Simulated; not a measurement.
# Ga4SbAs3 (ordered alloy, x = 0.25, cubic ordering, run in its primitive cell, cell built by hand): band edges, effective masses and transport

How do electrons and holes move in Ga4SbAs3 (ordered alloy, x = 0.25, cubic ordering, run in its primitive cell, cell built by hand)? Find the band edges, their curvature and the transport coefficients against doping.

Method: DFT r2SCAN, scalar-relativistic, plane waves, PAW; PAW set soft_1.

The structure was built from a prototype and need not be the compound's stable phase.

## (1) Set-up

Symmetry: P-43m, No. 215, cubic system. Conventional cell: a = 5.764 Å, b = 5.764 Å, c = 5.764 Å, α = 90.00°, β = 90.00°, γ = 90.00°. Sb has 4 Ga at 2.50 Å nearest. Nearest to As lie 4 Ga at 2.50 Å. Nearest to Ga lie 1 Sb at 2.50 Å and 3 As at 2.50 Å. Farther neighbours are not listed.

Structure file:

```cif
data_structure
_symmetry_space_group_name_H-M 'P-43m'
_symmetry_Int_Tables_number 215
_cell_length_a 5.7637
_cell_length_b 5.7637
_cell_length_c 5.7637
_cell_angle_alpha 90.000
_cell_angle_beta 90.000
_cell_angle_gamma 90.000
_cell_volume 191.48
loop_
_atom_site_label
_atom_site_type_symbol
_atom_site_symmetry_multiplicity
_atom_site_Wyckoff_symbol
_atom_site_fract_x
_atom_site_fract_y
_atom_site_fract_z
_atom_site_occupancy
Sb1 Sb 1 a 0.00000 0.00000 0.00000 1
As1 As 3 c 0.00000 0.50000 0.50000 1
Ga1 Ga 4 e 0.25000 0.25000 0.25000 1
```

## (2) A first look on a coarse mesh

A coarse mesh with broad smearing shows cheaply whether there is a gap and how far the cell is from rest. The later settings follow from it.

input.yaml reads:

```yaml
crystal:
  lattice:
    - [5.76375, 0.0, 0.0]
    - [0.0, 5.76375, 0.0]
    - [0.0, 0.0, 5.76375]
  atoms:
    - { symbol: Sb, position: [0.0, 0.0, 0.0] }
    - { symbol: As, position: [0.0, 0.5, 0.5] }
    - { symbol: As, position: [0.5, 0.0, 0.5] }
    - { symbol: As, position: [0.5, 0.5, 0.0] }
    - { symbol: Ga, position: [0.25, 0.25, 0.25] }
    - { symbol: Ga, position: [0.25, 0.75, 0.75] }
    - { symbol: Ga, position: [0.75, 0.25, 0.75] }
    - { symbol: Ga, position: [0.75, 0.75, 0.25] }
kpoints:
  mp_grid: { grid: [4, 4, 4] }
hamiltonian:
  xc: r2scan
  pseudopotentials: { kind: paw, paw: { folder: soft_1 } }
scf:
  occupations: { method: gaussian, width: 0.1 }
output:
  forces: true
  stress: true
  eigenvalues: true
```

Command:

```bash
$ dft run input.yaml --threads 4 --pin off --max-ram 9216MiB --backend cpu --events-out ev --progress --plain --runs-dir out
```

Numbers of over 12 decimals in the logs are rounded to 6 here.

The program printed:

```text
Engine: dft, x86_64-unknown-linux-gnu
Pseudopotentials: kind: paw
Pseudopotential: Sb, paw, valence charge 15, recommended cutoff 500 eV (meta_gga), soft_1/Sb.paw
Pseudopotential: As, paw, valence charge 15, recommended cutoff 500 eV (meta_gga), soft_1/As.paw
Pseudopotential: Ga, paw, valence charge 13, recommended cutoff 500 eV (meta_gga), soft_1/Ga.paw
Functional definition: r2SCAN
  parameter k0 = 0.174
  parameter k1 = 0.065
  parameter a1 = 4.9479
  exchange = r2scan_x(k0 = k0, k1 = k1, a1 = a1)
  correlation = r2scan_c
Crystal: 8 atoms, lattice volume = 191.476 Å³
Basis set: ecut = 500 eV, 4945 PW (Γ), exchange–correlation on 180×180×180 points (64 copies of the dense FFT grid, shifted against one another)
Bands: 68, of which v1, the nominal top of the filled ones, is band 56 counted from 1 (55 counted from 0)
Symmetry: 24 space group operations
Space group: P-43m (ITA 215), of the structure as read, at distance tolerance 5.8e-5 Å
k-points: 10 of 64 (time reversal used)
Non-local potential: Sb, projectors of the file, l = 0: 2, l = 1: 2, l = 2: 2, l = 3: 1
Non-local potential: As, projectors of the file, l = 0: 2, l = 1: 2, l = 2: 3, l = 3: 1
Non-local potential: Ga, projectors of the file, l = 0: 2, l = 1: 2, l = 2: 3, l = 3: 1
PAW form: soft (Blöchl's): semilocal exchange-correlation on the pseudo side does not see the compensation charge
PAW frozen core: Sb, regenerated for the run's functional (the file was generated under x = pbe(κ = 0.804, μ = 0.219515), c = pbe(β = 0.066725))
PAW frozen core: As, regenerated for the run's functional (the file was generated under x = pbe(κ = 0.804, μ = 0.219515), c = pbe(β = 0.066725))
PAW frozen core: Ga, regenerated for the run's functional (the file was generated under x = pbe(κ = 0.804, μ = 0.219515), c = pbe(β = 0.066725))
PAW one-centre angular grid: Sb, 590 points (default); XC on 160 Gauss nodes
PAW one-centre angular grid: As, 590 points (default); XC on 160 Gauss nodes
PAW one-centre angular grid: Ga, 590 points (default); XC on 160 Gauss nodes
Initial density: superposition of atomic densities (chi_scale 0.1, normalization cell, long waves kept (reshape's long-wave potential 0.01 eV rms))
Initial wavefunctions: pseudopotential atomic-orbital guess
Functional: x = r2scan, c = r2scan; τ floored in thin density (d = 2e-4 eV/Å³)
iter 1 solved again at ethr=1.92e-3 eV; its pass at ethr=3.10e-3 eV (dr2=2.15e0 eV) is discarded
SCF iter   1: F=—  HF=-36256.706783 eV  |F-HF|=—  |Δ(HF+E_count)|=         —  Δρ=4.56e-2  dr2=2.15e0  dr2_τ=2.29e-2  ethr=1.92e-3  ⟨swp⟩=1.1  Hψ=3411  notcnv=0
preconditioner: auto → Resta (q_TF=auto, 2.495 Å⁻¹)  ε∞=3.2  [insulator: Δε(μ)=0.638 eV  Ē_g=15.483 eV  σ=0.100 eV  W_gap=1.00  n_scr=56 (ndim 8)  ℏωp=22.8 eV  f_vac=0.002  D(μ)=0.00/eV (n_scr^D=0)  ε∞_Penn≈3.2]
SCF iter   2: F=—  HF=-36256.776783 eV  |F-HF|=—  |Δ(HF+E_count)|=   7.00e-2  Δρ=2.50e-2  dr2=7.44e-1  dr2_τ=3.60e-3  ethr=1.92e-3  ⟨swp⟩=2.2  Hψ=804  notcnv=0
SCF iter   3: F=—  HF=-36256.822541 eV  |F-HF|=—  |Δ(HF+E_count)|=   4.58e-2  Δρ=4.98e-3  dr2=4.84e-2  dr2_τ=6.23e-4  ethr=6.64e-4  ⟨swp⟩=2.4  Hψ=1172  notcnv=0
SCF iter   4: F=—  HF=-36256.777997 eV  |F-HF|=—  |Δ(HF+E_count)|=   4.45e-2  Δρ=2.27e-3  dr2=7.80e-3  dr2_τ=6.19e-5  ethr=4.32e-5  ⟨swp⟩=2.0  Hψ=1160  notcnv=0
SCF iter   5: F=—  HF=-36256.781322 eV  |F-HF|=—  |Δ(HF+E_count)|=   3.33e-3  Δρ=5.49e-4  dr2=2.92e-4  dr2_τ=9.31e-6  ethr=6.97e-6  ⟨swp⟩=2.0  Hψ=1037  notcnv=0
SCF iter   6: F=—  HF=-36256.781292 eV  |F-HF|=—  |Δ(HF+E_count)|=   3.07e-5  Δρ=1.59e-4  dr2=2.87e-5  dr2_τ=6.54e-7  ethr=2.60e-7  ⟨swp⟩=2.0  Hψ=1240  notcnv=0
SCF iter   7: F=—  HF=-36256.781284 eV  |F-HF|=—  |Δ(HF+E_count)|=   7.78e-6  Δρ=6.63e-5  dr2=6.03e-6  dr2_τ=1.22e-7  ethr=2.56e-8  ⟨swp⟩=2.0  Hψ=1240  notcnv=0
SCF iter   8: F=—  HF=-36256.781290 eV  |F-HF|=—  |Δ(HF+E_count)|=   6.30e-6  Δρ=1.41e-5  dr2=3.33e-7  dr2_τ=6.41e-9  ethr=5.38e-9  ⟨swp⟩=2.0  Hψ=1240  notcnv=0
SCF iter   9: F=-36256.781290 eV  HF=-36256.781290 eV  |F-HF|=6.05e-9  |Δ(HF+E_count)|=   3.04e-7  Δρ=2.18e-6  dr2=7.79e-9  dr2_τ=1.26e-10  ethr=8.93e-11  ⟨swp⟩=7.2  Hψ=2873  notcnv=0
SCF 1 converged in 9 iterations: F = -36256.781290 eV  dr2 = 7.79e-9
  greatest PAW one-centre occupation: 0.999 electrons in one spin orbital (limit 2), on the As atom at site 3 (counted from 0), in its partial waves of l = 2
SCF converged after 9 iterations
Free energy (F): -36256.781290 eV
Harris-Foulkes:  -36256.781290 eV  (|F-HF|=6.05e-9)
Internal energy: -36256.781290 eV  (E = F + TS)
E sigma→0 (E₀):  -36256.781290 eV
Fermi energy:    8.156724 eV
--- Per-component energies (eV) ---
  E_band       = -1286.394300
  E_kinetic    = 901.571851
  E_local      = -14373.332045  (includes V_loc(G=0)·N_el)
  E_nonlocal   = -1152.036758
  E_hartree    = 8149.361045
  E_xc         = -518.145031
  E_vxc        = -559.747759  (∫ρ·V_xc dr)
  E_paw        = -18668.923386  (= ΣΔE_a)
  E_vpaw       = -2431.628841  (= ΣTr[D̂ρ^β])
  E_aug_tail   = 0.000231  (compensation charges beyond the density's cutoff)
  E_vtau       = 30.051450  (kinetic-family band-sum trace: ∫τ·v_τ [+ j·A + Jᵃ·Aᵃ] dr)
  E_ewald      = -10588.798811
  E_core_change = -6.478387  (= ΣΔE_core)
  E_smearing   = -0.000000  (= −TS)
  E_closure    = 0.000000  (closes the sum)
  Σ components = -36256.781290   (vs F -36256.781290, Δ=0.00e0)
--- Forces (eV/Å), atoms counted from 1 ---
  atom   1  Sb    -0.00000000     0.00000000     0.00000000
  atom   2  As    -0.00000000    -0.00000000     0.00000000
  atom   3  As    -0.00000000     0.00000000     0.00000000
  atom   4  As    -0.00000000     0.00000000    -0.00000000
  atom   5  Ga     0.77171739     0.77171739     0.77171739
  atom   6  Ga     0.77171739    -0.77171739    -0.77171739
  atom   7  Ga    -0.77171739     0.77171739    -0.77171739
  atom   8  Ga    -0.77171739    -0.77171739     0.77171739
  max |Σ_I F_I| component: 4.44e-16 eV/Å
--- Stress (GPa, compression-positive) ---
        1.287828       0.000000       0.000000
        0.000000       1.287828      -0.000000
       -0.000000      -0.000000       1.287828
  P = ⅓ Tr σ = 1.2878 GPa (12.878 kbar)
--- Band table (eV; the first three rows and the last of 10) ---
  k-point 0: bands = [... 52 lower, 4.9944, 7.7440, 7.7440, 7.7440, 8.5563, 9.2337, 9.2337, 9.4741, ... 8 higher]
  k-point 1: bands = [... 52 lower, 5.2447, 5.8416, 7.0599, 7.0599, 9.2819, 10.1304, 10.1958, 10.2992, ... 8 higher]
  k-point 2: bands = [... 52 lower, 5.9569, 5.9569, 6.0331, 6.0331, 9.7258, 9.8231, 11.2137, 11.2201, ... 8 higher]
  k-point 9: bands = [... 52 lower, 6.4998, 6.6840, 6.6840, 6.6840, 8.6950, 8.6950, 8.6950, 9.7163, ... 8 higher]
```

The job ended after 14 s (4 threads of Intel Xeon at 2.50GHz (Skylake/Cascade Lake), shared host; peak memory 1 GiB).

Reading the cycles: dr2 is the Hartree energy of the density residual (eV), the measure of convergence; HF is the Harris–Foulkes estimate of the energy, which meets the free energy F at convergence.

Numbers from this step:

- free energy: -36256.7813 eV
- pressure: 1.288 GPa
- energy per atom: -4532.0977 eV
- volume per atom: 23.93 Å³/atom
- VBM k: 0, 0, 0
- CBM k: 0, 0, 0
- gap on the ground-state mesh: 0.8123 eV
- direct gap on the ground-state mesh: 0.8123 eV

Force by atom:

| atom | x (eV/Å) | y (eV/Å) | z (eV/Å) | size |
| --- | --- | --- | --- | --- |
| Sb1 | 0.00 | 0.00 | 0.00 | 0.00 |
| As2 | 0.00 | 0.00 | 0.00 | 0.00 |
| As3 | 0.00 | 0.00 | 0.00 | 0.00 |
| As4 | 0.00 | 0.00 | 0.00 | 0.00 |
| Ga5 | 0.77 | 0.77 | 0.77 | 1.34 |
| Ga6 | 0.77 | -0.77 | -0.77 | 1.34 |
| Ga7 | -0.77 | 0.77 | -0.77 | 1.34 |
| Ga8 | -0.77 | -0.77 | 0.77 | 1.34 |

The cell starts compressed (1.3 GPa), and the mesh shows a gap of 0.81 eV.

## (3) Rough relaxation

The start is far from rest, so a rough relaxation on the coarse mesh comes first.

Changes to input.yaml since step 2:

```diff
@@ -25 +25,6 @@
   eigenvalues: true
+relax:
+  adjacent_minimum: "off"
+  f_tol: 0.05
+  max_steps: 80
+  cell: { stress_tol: 0.5 }
```

The program printed:

```text
[...]
Crystal: 8 atoms, lattice volume = 191.476 Å³
Basis set: ecut = 500 eV, 4945 PW (Γ), exchange–correlation on 180×180×180 points (64 copies of the dense FFT grid, shifted against one another)
Bands: 68, of which v1, the nominal top of the filled ones, is band 56 counted from 1 (55 counted from 0)
Symmetry: 24 space group operations
[...]
k-points: 10 of 64 (time reversal used)
[...]
SCF iter   9: F=-36256.781290 eV  HF=-36256.781290 eV  |F-HF|=6.05e-9  |Δ(HF+E_count)|=   3.04e-7  Δρ=2.18e-6  dr2=7.79e-9  dr2_τ=1.26e-10  ethr=8.93e-11  ⟨swp⟩=7.2  Hψ=2875  notcnv=0
SCF 1 converged in 9 iterations: F = -36256.781290 eV  dr2 = 7.79e-9
[...]
relax step   1: F+E_penalty+E_count = -36256.78129042 eV  Δ(F+E_penalty+E_count) = +0.000e0 eV  max|allowed force component| = 7.717e-1 eV/Å  Δτ_max = 0.0000 Å  P = +1.288 GPa  Ω = 191.476 Å³  (9 SCF iters, dr2 threshold 1.00e-7 eV, accepted)
Crystal: 8 atoms, lattice volume = 195.296 Å³
[...]
SCF iter   7: F=-36256.911526 eV  HF=-36256.911526 eV  |F-HF|=9.65e-8  |Δ(HF+E_count)|=   8.87e-6  Δρ=2.17e-5  dr2=7.71e-7  dr2_τ=2.57e-8  ethr=7.14e-10  ⟨swp⟩=5.8  Hψ=3477  notcnv=0
SCF 2 converged in 7 iterations: F = -36256.911526 eV  dr2 = 7.71e-7
[...]
relax step   2: F+E_penalty+E_count = -36256.91152576 eV  Δ(F+E_penalty+E_count) = -1.302e-1 eV  max|allowed force component| = 4.359e-1 eV/Å  Δτ_max = 0.1384 Å  P = -0.581 GPa  Ω = 195.296 Å³  energy of the carried Pulay correction = -9.107e-4 eV  (7 SCF iters, dr2 threshold 8.00e-7 eV, accepted)
Crystal: 8 atoms, lattice volume = 194.080 Å³
[...]
SCF iter   7: F=-36257.001835 eV  HF=-36257.001835 eV  |F-HF|=4.55e-8  |Δ(HF+E_count)|=   1.02e-6  Δρ=1.27e-5  dr2=3.76e-7  dr2_τ=5.95e-9  ethr=7.14e-10  ⟨swp⟩=7.4  Hψ=3247  notcnv=0
SCF 3 converged in 7 iterations: F = -36257.001835 eV  dr2 = 3.76e-7
[...]
relax step   3: F+E_penalty+E_count = -36257.00183463 eV  Δ(F+E_penalty+E_count) = -9.031e-2 eV  max|allowed force component| = 4.894e-2 eV/Å  Δτ_max = 0.0501 Å  P = -0.158 GPa  Ω = 194.080 Å³  energy of the carried Pulay correction = -6.228e-4 eV  (7 SCF iters, dr2 threshold 8.00e-7 eV, accepted)
[...]
SCF iter   4: F=-36257.002533 eV  HF=-36257.002533 eV  |F-HF|=8.54e-9  |Δ(HF+E_count)|=   1.38e-8  Δρ=1.36e-6  dr2=4.06e-9  dr2_τ=3.06e-10  ethr=7.14e-12  ⟨swp⟩=6.7  Hψ=2947  notcnv=0
SCF 4 converged in 4 iterations: F = -36257.002533 eV  dr2 = 4.06e-9
relax step   4: F+E_penalty+E_count = -36257.00253301 eV  Δ(F+E_penalty+E_count) = -6.984e-4 eV  max|allowed force component| = 4.881e-2 eV/Å  Δτ_max = 0.0000 Å  P = -0.155 GPa  Ω = 194.080 Å³  stress off target by 1.55e-1 GPa  SCF on the basis re-selected at this cell (its energy is not comparable with the rows above)  (4 SCF iters)
basis re-selected at this cell: Δ(F+E_penalty+E_count) = -6.984e-4 eV, ΔP = +0.003 GPa vs the last step (what re-selecting the basis moved, of the pressure what is left beyond the Pulay correction that the steps carried, after the strain that the cell walked since its last selection, with what the two solves' SCF thresholds leave and, on support functions, any second-order correction that the steps lacked; it is no m [...]
SCF converged after 4 iterations
Free energy (F): -36257.002533 eV
[...]
Internal energy: -36257.002478 eV  (E = F + TS)
E sigma→0 (E₀):  -36257.002506 eV
Entropy (-TS):   -0.000055 eV (-0.007 meV/atom)
Fermi energy:    7.827438 eV
[...]
--- Forces (eV/Å), atoms counted from 1 ---
  atom   1  Sb     0.00000000    -0.00000000    -0.00000000
  atom   2  As     0.00000000     0.00000000    -0.00000000
  atom   3  As    -0.00000000    -0.00000000    -0.00000000
  atom   4  As     0.00000000    -0.00000000    -0.00000000
  atom   5  Ga    -0.04880641    -0.04880641    -0.04880641
  atom   6  Ga    -0.04880641     0.04880641     0.04880641
  atom   7  Ga     0.04880641    -0.04880641     0.04880641
  atom   8  Ga     0.04880641     0.04880641    -0.04880641
  max |Σ_I F_I| component: 1.39e-17 eV/Å
--- Stress (GPa, compression-positive) ---
       -0.155450      -0.000000       0.000000
       -0.000000      -0.155450       0.000000
        0.000000       0.000000      -0.155450
  P = ⅓ Tr σ = -0.1554 GPa (-1.554 kbar)
--- Band table (eV; the first three rows and the last of 10) ---
  k-point 0: bands = [... 52 lower, 4.8985, 7.6148, 7.6148, 7.6148, 8.0152, 9.2827, 9.2827, 9.2827, ... 8 higher]
  k-point 1: bands = [... 52 lower, 5.0874, 5.7040, 6.9503, 6.9503, 9.0887, 9.6745, 10.0412, 10.3466, ... 8 higher]
  k-point 2: bands = [... 52 lower, 5.6072, 5.6072, 6.1167, 6.1167, 9.5049, 9.6888, 10.7146, 11.2324, ... 8 higher]
  k-point 9: bands = [... 52 lower, 6.2318, 6.8143, 6.8143, 6.8143, 8.4654, 8.4654, 8.4654, 9.4658, ... 8 higher]
--- Relaxed structure (3 steps of the walk, 3 accepted, 1 SCFs on fresh bases) ---
  F+E_penalty+E_count = -36257.00253301 eV   max|allowed force component| = 4.881e-2 eV/Å   (the final SCF, on the basis selected at the relaxed cell)
  cell:  # Å, volume = 194.0803 Å³
    - [5.789759, 0, 0]
    - [0, 5.789759, 0]
    - [0, 0, 5.789759]
  atoms:
    - { symbol: Sb, position: [3.7621415657705665e-19, 0, 0] }
    - { symbol: As, position: [3.762141565770553e-19, 0.5, 0.5] }
    - { symbol: As, position: [0.5, 0, 0.5] }
    - { symbol: As, position: [0.5, 0.5, 0] }
    - { symbol: Ga, position: [0.258838, 0.258838, 0.258838] }
    - { symbol: Ga, position: [0.258838, 0.741162, 0.741162] }
    - { symbol: Ga, position: [0.741162, 0.258838, 0.741162] }
    - { symbol: Ga, position: [0.741162, 0.741162, 0.258838] }
```

Elapsed: 61 s, on 4 threads; peak memory 1 GiB; 3.2 min of CPU time.

Relaxation path:

| step | energy less that of the first step (eV) | largest force component (eV/Å) | pressure (GPa) | volume (Å³) |
| --- | --- | --- | --- | --- |
| 1 | 0.0000 | 0.7717 | 1.29 | 191.48 |
| 2 | -0.1302 | 0.4359 | -0.58 | 195.30 |
| 3 | -0.2205 | 0.0489 | -0.16 | 194.08 |
| 4* | -0.2212 | 0.0488 | -0.16 | 194.08 |

Relaxation steps marked * repeat the geometry before them on a plane-wave basis chosen anew for their cell, so energy and pressure can jump there.

Forces are held to the 24 operations that the run works with; a distortion that breaks them can't arise in this run.

| conventional cell, symmetrised | before | after | change |
| --- | --- | --- | --- |
| a (Å) | 5.764 | 5.790 | +0.5 % |
| b (Å) | 5.764 | 5.790 | +0.5 % |
| c (Å) | 5.764 | 5.790 | +0.5 % |
| volume (Å³/atom) | 23.93 | 24.26 | +1.4 % |

The atoms that moved most (Å, as changes of fractional coordinates times the final cell):

| atom | dx | dy | dz | length |
| --- | --- | --- | --- | --- |
| Ga7 | -0.051 | 0.051 | -0.051 | 0.089 |
| Ga8 | -0.051 | -0.051 | 0.051 | 0.089 |
| Ga6 | 0.051 | -0.051 | -0.051 | 0.089 |
| Ga5 | 0.051 | 0.051 | 0.051 | 0.089 |

Numbers from this step:

- free energy: -36257.0025 eV
- pressure: -0.1554 GPa
- energy per atom: -4532.1253 eV
- volume per atom: 24.26 Å³/atom
- gap on the ground-state mesh: 0.4003 eV
- direct gap on the ground-state mesh: 0.4003 eV

The relaxation ends with a largest force component of 0.049 eV/Å and a pressure of -0.16 GPa.

(Continued in part 2 of 3.)

[Launcher and loader lines and one remark on files are left out of these logs.]

[Logs are printed without paths, hosts, clocks, repeated set-up lines and the standing remarks that a program may print on its own settings, such as how far it seeks lower states.]

[Hosts, paths, dates, database ids (printed as entryN), source tags and the programs' standing remarks are cut or masked in the printed files.]
